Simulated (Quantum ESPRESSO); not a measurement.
# Carriers in AlP

How do electrons and holes move in AlP? Find the band edges, their curvature and the transport coefficients against doping.

Program: Quantum ESPRESSO 7.5. Level of theory: DFT PBEsol, scalar-relativistic, plane waves, GBRV ultrasoft pseudopotentials. Results are calculated unless marked as measured.

The structure was built from a prototype and need not be the compound's stable phase.

## (1) Set-up

The structure is cubic, space group F-43m (No. 216). Conventional cell: a = 5.463 Å, b = 5.463 Å, c = 5.463 Å, α = 90.00°, β = 90.00°, γ = 90.00°. Nearest to Al lie 4 P at 2.37 Å. Nearest to P lie 4 Al at 2.37 Å. Farther neighbours are not listed.

Coordinates:

```cif
data_structure
_symmetry_space_group_name_H-M 'F-43m'
_symmetry_Int_Tables_number 216
_cell_length_a 5.4630
_cell_length_b 5.4630
_cell_length_c 5.4630
_cell_angle_alpha 90.000
_cell_angle_beta 90.000
_cell_angle_gamma 90.000
_cell_volume 163.04
loop_
_atom_site_label
_atom_site_type_symbol
_atom_site_symmetry_multiplicity
_atom_site_Wyckoff_symbol
_atom_site_fract_x
_atom_site_fract_y
_atom_site_fract_z
_atom_site_occupancy
Al1 Al 4 a 0.00000 0.00000 0.00000 1
P1 P 4 d 0.25000 0.25000 0.75000 1
```

## (2) A first look on a coarse mesh

A coarse mesh with broad smearing shows cheaply whether there is a gap and how far the cell is from rest. The later settings follow from it.

Input file probe.in:

```
&control
   calculation = 'scf'
   prefix = 'x'
   outdir = './tmp'
   pseudo_dir = './pseudo'
   tprnfor = .true.
   tstress = .true.
   verbosity = 'high'
/
&system
   ibrav = 0
   nat = 2
   ntyp = 2
   ecutwfc = 40.0
   ecutrho = 240.0
   occupations = 'smearing'
   smearing = 'gaussian'
   degauss = 0.01
/
&electrons
   conv_thr = 1.0d-07
   mixing_beta = 0.7
   electron_maxstep = 100
/
ATOMIC_SPECIES
 Al     26.9815  Al.upf
 P      30.9738  P.upf
CELL_PARAMETERS angstrom
     0.000000000    2.731500000    2.731500000
     2.731500000    0.000000000    2.731500000
     2.731500000    2.731500000    0.000000000
ATOMIC_POSITIONS crystal
 Al     0.000000000   0.000000000   0.000000000
 P      0.250000000   0.250000000   0.250000000
K_POINTS automatic
 6 6 6 0 0 0
```

On the command line:

```
> OMP_NUM_THREADS=1 mpirun -n 4 pw.x -nk 4 -in probe.in > probe.out
```

The program printed:

```text
Program PWSCF v.7.5

     This program is part of the open-source Quantum ESPRESSO suite
     for quantum simulation of materials; please cite
         "P. Giannozzi et al., J. Phys.:Condens. Matter 21 395502 (2009);
         "P. Giannozzi et al., J. Phys.:Condens. Matter 29 465901 (2017);
         "P. Giannozzi et al., J. Chem. Phys. 152 154105 (2020);
     in publications or presentations arising from this work. More details at

     Message from routine setup:
     using ibrav=0 with symmetry is DISCOURAGED, use correct ibrav instead

     G-vector sticks info
     --------------------
     sticks:   dense  smooth     PW     G-vecs:    dense   smooth      PW
     Sum         871     583    187                17153     9377    1639

     Using Slab Decomposition

     bravais-lattice index     =            0
     lattice parameter (alat)  =       7.2999  a.u.
     unit-cell volume          =     275.0618 (a.u.)^3
     number of atoms/cell      =            2
     number of atomic types    =            2
     number of electrons       =         8.00
     number of Kohn-Sham states=            8
     kinetic-energy cutoff     =      40.0000  Ry
     charge density cutoff     =     240.0000  Ry
     scf convergence threshold =      1.0E-07
     mixing beta               =       0.7000
     number of iterations used =            8  plain     mixing
     Exchange-correlation= SLA  PW   PSX  PSC
                           (   1   4  10   8   0   0   0)

     celldm(1)=   7.299869  celldm(2)=   0.000000  celldm(3)=   0.000000
     celldm(4)=   0.000000  celldm(5)=   0.000000  celldm(6)=   0.000000

     crystal axes: (cart. coord. in units of alat)
               a(1) = (   0.000000   0.707107   0.707107 )
               a(2) = (   0.707107   0.000000   0.707107 )
               a(3) = (   0.707107   0.707107   0.000000 )

     reciprocal axes: (cart. coord. in units 2 pi/alat)
               b(1) = ( -0.707107  0.707107  0.707107 )
               b(2) = (  0.707107 -0.707107  0.707107 )
               b(3) = (  0.707107  0.707107 -0.707107 )

     PseudoPot. # 1 for Al read from file:
     ./pseudo/Al.upf
     Pseudo is Ultrasoft + core correction, Zval =  3.0
     Using radial grid of  893 points,  3 beta functions with:
                l(1) =   0
                l(2) =   1
                l(3) =   2
     Q(r) pseudized with  8 coefficients,  rinner =    0.900   0.900   0.900
                                                       0.900   0.900

     PseudoPot. # 2 for P  read from file:
     ./pseudo/P.upf
     Pseudo is Ultrasoft + core correction, Zval =  5.0
     Using radial grid of  903 points,  6 beta functions with:
                l(1) =   0
                l(2) =   0
                l(3) =   1
                l(4) =   1
                l(5) =   2
                l(6) =   2
     Q(r) pseudized with  8 coefficients,  rinner =    1.300   1.300   1.300
                                                       1.300   1.300

     atomic species   valence    mass     pseudopotential
     Al                3.00    26.98150     Al( 1.00)
     P                 5.00    30.97380     P ( 1.00)

     24 Sym. Ops. (no inversion) found

                                    s                        frac. trans.

      isym =  1     identity

 cryst.   s( 1) = (     1          0          0      )
                  (     0          1          0      )
                  (     0          0          1      )

 cart.    s( 1) = (  1.0000000 -0.0000000  0.0000000 )
                  ( -0.0000000  1.0000000  0.0000000 )
                  ( -0.0000000  0.0000000  1.0000000 )

      isym =  2     180 deg rotation - cart. axis [0,0,1]

 cryst.   s( 2) = (     0          1         -1      )
                  (     1          0         -1      )
                  (     0          0         -1      )

 cart.    s( 2) = ( -1.0000000  0.0000000  0.0000000 )
                  (  0.0000000 -1.0000000  0.0000000 )
                  (  0.0000000 -0.0000000  1.0000000 )

      isym =  3     180 deg rotation - cart. axis [0,1,0]

 cryst.   s( 3) = (     0         -1          1      )
                  (     0         -1          0      )
                  (     1         -1          0      )

 cart.    s( 3) = ( -1.0000000 -0.0000000 -0.0000000 )
                  (  0.0000000  1.0000000 -0.0000000 )
                  (  0.0000000  0.0000000 -1.0000000 )

      isym =  4     180 deg rotation - cart. axis [1,0,0]

 cryst.   s( 4) = (    -1          0          0      )
                  (    -1          0          1      )
                  (    -1          1          0      )

 cart.    s( 4) = (  1.0000000  0.0000000 -0.0000000 )
                  ( -0.0000000 -1.0000000 -0.0000000 )
                  ( -0.0000000 -0.0000000 -1.0000000 )

      isym =  5     120 deg rotation - cart. axis [-1,-1,-1]

 cryst.   s( 5) = (     0          0          1      )
[...]
cart.    s( 5) = (  0.0000000  1.0000000 -0.0000000 )
[...]
isym =  6     120 deg rotation - cart. axis [-1,1,1]

 cryst.   s( 6) = (     1         -1          0      )
[...]
cart.    s( 6) = ( -0.0000000 -1.0000000 -0.0000000 )
[...]
isym =  7     120 deg rotation - cart. axis [1,1,-1]

 cryst.   s( 7) = (    -1          1          0      )
[...]
cart.    s( 7) = ( -0.0000000  1.0000000  0.0000000 )
[...]
isym =  8     120 deg rotation - cart. axis [1,-1,1]

 cryst.   s( 8) = (     0          0         -1      )
[...]
cart.    s( 8) = (  0.0000000 -1.0000000  0.0000000 )
[...]
isym =  9     120 deg rotation - cart. axis [1,1,1]

 cryst.   s( 9) = (     0          1          0      )
[...]
cart.    s( 9) = ( -0.0000000  0.0000000  1.0000000 )
[...]
isym = 10     120 deg rotation - cart. axis [-1,1,-1]

 cryst.   s(10) = (    -1          0          1      )
[...]
cart.    s(10) = (  0.0000000 -0.0000000  1.0000000 )
[...]
isym = 11     120 deg rotation - cart. axis [1,-1,-1]

 cryst.   s(11) = (     1          0         -1      )
[...]
cart.    s(11) = (  0.0000000  0.0000000 -1.0000000 )
[...]
isym = 12     120 deg rotation - cart. axis [-1,-1,1]

 cryst.   s(12) = (     0         -1          0      )
[...]
cart.    s(12) = ( -0.0000000 -0.0000000 -1.0000000 )
[...]
occupation numbers
     1.0000   1.0000   1.0000   1.0000   0.0000   0.0000   0.0000   0.0000

          k = 0.1179 0.1179-0.1179 (  1173 PWs)   bands (ev):

    -6.2861   3.0471   4.7025   4.7025   8.4550   9.8630   9.8630  10.4973

     occupation numbers
     1.0000   1.0000   1.0000   1.0000   0.0000   0.0000   0.0000   0.0000

          k = 0.2357 0.2357-0.2357 (  1167 PWs)   bands (ev):

    -5.4886   0.5592   4.3247   4.3247   7.8850   9.9121   9.9121  12.7213

     occupation numbers
     1.0000   1.0000   1.0000   1.0000   0.0000   0.0000   0.0000   0.0000

          k =-0.3536-0.3536 0.3536 (  1170 PWs)   bands (ev):

    -4.8912  -0.6476   4.1730   4.1730   7.6477   9.6815   9.6815  13.0214

     occupation numbers
     1.0000   1.0000   1.0000   1.0000   0.0000   0.0000   0.0000   0.0000

          k = 0.2357 0.0000-0.0000 (  1179 PWs)   bands (ev):

    -6.1832   3.2292   4.1881   4.1881   8.4343   9.5152  10.7343  10.7343

     occupation numbers
     1.0000   1.0000   1.0000   1.0000   0.0000   0.0000   0.0000   0.0000

          k = 0.3536 0.1179-0.1179 (  1176 PWs)   bands (ev):

    -5.5372   1.3050   3.5870   3.7535   8.2403   9.8043  10.6264  11.2869

     occupation numbers
     1.0000   1.0000   1.0000   1.0000   0.0000   0.0000   0.0000   0.0000

          k =-0.2357-0.4714 0.4714 (  1177 PWs)   bands (ev):

    -4.7713  -0.2859   2.9120   3.7286   8.1586   9.9300  10.8017  12.2445

     occupation numbers
     1.0000   1.0000   1.0000   1.0000   0.0000   0.0000   0.0000   0.0000

          k =-0.1179-0.3536 0.3536 (  1174 PWs)   bands (ev):

    -4.9872   0.1158   2.6820   4.1117   8.5866   9.9621  10.5135  12.5508

     occupation numbers
     1.0000   1.0000   1.0000   1.0000   0.0000   0.0000   0.0000   0.0000

          k = 0.0000-0.2357 0.2357 (  1175 PWs)   bands (ev):

[...]
occupation numbers
[...]
k = 0.4714 0.0000-0.0000 (  1174 PWs)   bands (ev):

[...]
occupation numbers
[...]
k =-0.1179-0.5893 0.5893 (  1169 PWs)   bands (ev):

[...]
occupation numbers
[...]
k =-0.0000-0.4714 0.4714 (  1182 PWs)   bands (ev):

[...]
occupation numbers
[...]
k =-0.7071 0.0000 0.0000 (  1162 PWs)   bands (ev):

    -4.2219  -0.4068   2.8101   2.8101   6.3911   7.3041  15.8801  15.8803

     occupation numbers
     1.0000   1.0000   1.0000   1.0000   0.0000   0.0000   0.0000   0.0000

          k =-0.2357-0.4714 0.7071 (  1173 PWs)   bands (ev):

    -4.8562   0.4846   2.2246   3.3252   8.7010   9.6822  10.3479  13.0747

     occupation numbers
     1.0000   1.0000   1.0000   1.0000   0.0000   0.0000   0.0000   0.0000

          k =-0.1179-0.3536 0.5893 (  1176 PWs)   bands (ev):

    -4.3869  -0.0915   1.7658   2.9249   8.8992   9.8138  11.7361  12.4985

     occupation numbers
     1.0000   1.0000   1.0000   1.0000   0.0000   0.0000   0.0000   0.0000

          k =-0.7071 0.2357 0.0000 (  1174 PWs)   bands (ev):

    -4.1828  -0.1360   1.9888   2.2231   8.1561   9.1613  12.4948  12.8434

     occupation numbers
     1.0000   1.0000   1.0000   1.0000   0.0000   0.0000   0.0000   0.0000

     the Fermi energy is     5.8253 ev

!    total energy              =     -22.22677809 Ry
     estimated scf accuracy    <       0.00000008 Ry
     smearing contrib. (-TS)   =      -0.00000000 Ry
     internal energy E=F+TS    =     -22.22677809 Ry

     The total energy is F=E-TS. E is the sum of the following terms:
     one-electron contribution =       3.51495991 Ry
     hartree contribution      =       1.83092481 Ry
     xc contribution           =     -10.14232397 Ry
     ewald contribution        =     -17.43033884 Ry

     convergence has been achieved in   5 iterations

     Forces acting on atoms (cartesian axes, Ry/au):

     atom    1 type  1   force =     0.00000000    0.00000000   -0.00000000
     atom    2 type  2   force =     0.00000000   -0.00000000   -0.00000000
     The non-local contrib.  to forces
     atom    1 type  1   force =    -0.00000000    0.00000000   -0.00000000
     atom    2 type  2   force =     0.00000000    0.00000000   -0.00000000
     The ionic contribution  to forces
     atom    1 type  1   force =     0.00000000    0.00000000    0.00000000
     atom    2 type  2   force =     0.00000000    0.00000000    0.00000000
     The local contribution  to forces
     atom    1 type  1   force =    -0.00000000   -0.00000000   -0.00000000
     atom    2 type  2   force =    -0.00000000   -0.00000000   -0.00000000
     The core correction contribution to forces
     atom    1 type  1   force =     0.00000000    0.00000000   -0.00000000
     atom    2 type  2   force =    -0.00000000    0.00000000   -0.00000000
     The Hubbard contrib.    to forces
     atom    1 type  1   force =     0.00000000    0.00000000    0.00000000
     atom    2 type  2   force =     0.00000000    0.00000000    0.00000000
     The SCF correction term to forces
     atom    1 type  1   force =    -0.00000000   -0.00000000   -0.00000000
     atom    2 type  2   force =     0.00000000   -0.00000000   -0.00000000

     Total force =     0.000000     Total SCF correction =     0.000000

     Computing stress (Cartesian axis) and pressure

          total   stress  (Ry/bohr**3)                   (kbar)     P=        2.57
   0.00001750  -0.00000000  -0.00000000            2.57       -0.00       -0.00
  -0.00000000   0.00001750   0.00000000           -0.00        2.57        0.00
  -0.00000000   0.00000000   0.00001750           -0.00        0.00        2.57

     kinetic stress (kbar)   2390.27     -0.00     -0.00
                               -0.00   2390.27      0.00
                               -0.00      0.00   2390.27

     local   stress (kbar)   -776.31     -0.00      0.00
                               -0.00   -776.31     -0.00
                                0.00     -0.00   -776.31

     nonloc. stress (kbar)   2188.70      0.00      0.00
                                0.00   2188.70      0.00
                                0.00      0.00   2188.70

     hartree stress (kbar)    326.40     -0.00      0.00
                               -0.00    326.40      0.00
                                0.00      0.00    326.40

     exc-cor stress (kbar)   1707.15     -0.00      0.00
                               -0.00   1707.15     -0.00
                                0.00     -0.00   1707.15

     corecor stress (kbar)  -2726.35     -0.00     -0.00
                               -0.00  -2726.35     -0.00
                               -0.00     -0.00  -2726.35

     ewald   stress (kbar)  -3107.29      0.00      0.00
                                0.00  -3107.29      0.00
                                0.00      0.00  -3107.29

     hubbard stress (kbar)      0.00      0.00      0.00
                                0.00      0.00      0.00
                                0.00      0.00      0.00

     DFT-D   stress (kbar)      0.00      0.00      0.00
[...]
XDM     stress (kbar)      0.00      0.00      0.00
[...]
dft-nl  stress (kbar)      0.00      0.00      0.00
                                0.00      0.00      0.00
                                0.00      0.00      0.00

     TS-vdW  stress (kbar)      0.00      0.00      0.00
                                0.00      0.00      0.00
                                0.00      0.00      0.00

     MDB     stress (kbar)      0.00      0.00      0.00
                                0.00      0.00      0.00
                                0.00      0.00      0.00

     3D-RISM stress (kbar)      0.00      0.00      0.00
                                0.00      0.00      0.00
                                0.00      0.00      0.00

     Writing all to output data dir ./tmp/x.save/ :
     XML data file, charge density, pseudopotentials, collected wavefunctions

   JOB DONE.
```

Run time: 2.1 s. Hardware: 4 MPI ranks of Intel Xeon 6975P-C (Granite Rapids), shared host; peak memory 0.08 GiB.

This step gave:

| Property | Result |
| --- | --- |
| free energy | -302.4107 eV |
| energy per atom | -151.2054 eV |
| volume per atom | 20.38 Å³ |
| pressure | 0.257 GPa |
| gap on the ground-state mesh | 1.440 eV |

The cell starts near rest (0.3 GPa), and the mesh shows a gap of 1.44 eV.

(Part 1 of 5 ends here.)

[Launcher and loader lines and one remark on files are left out of these logs.]

[Logs are printed without paths, hosts, clocks, repeated set-up lines and the standing remarks that a program may print on its own settings, such as how far it seeks lower states.]

[Hosts, paths, dates, database ids (printed as entryN), source tags and the programs' standing remarks are cut or masked in the printed files.]
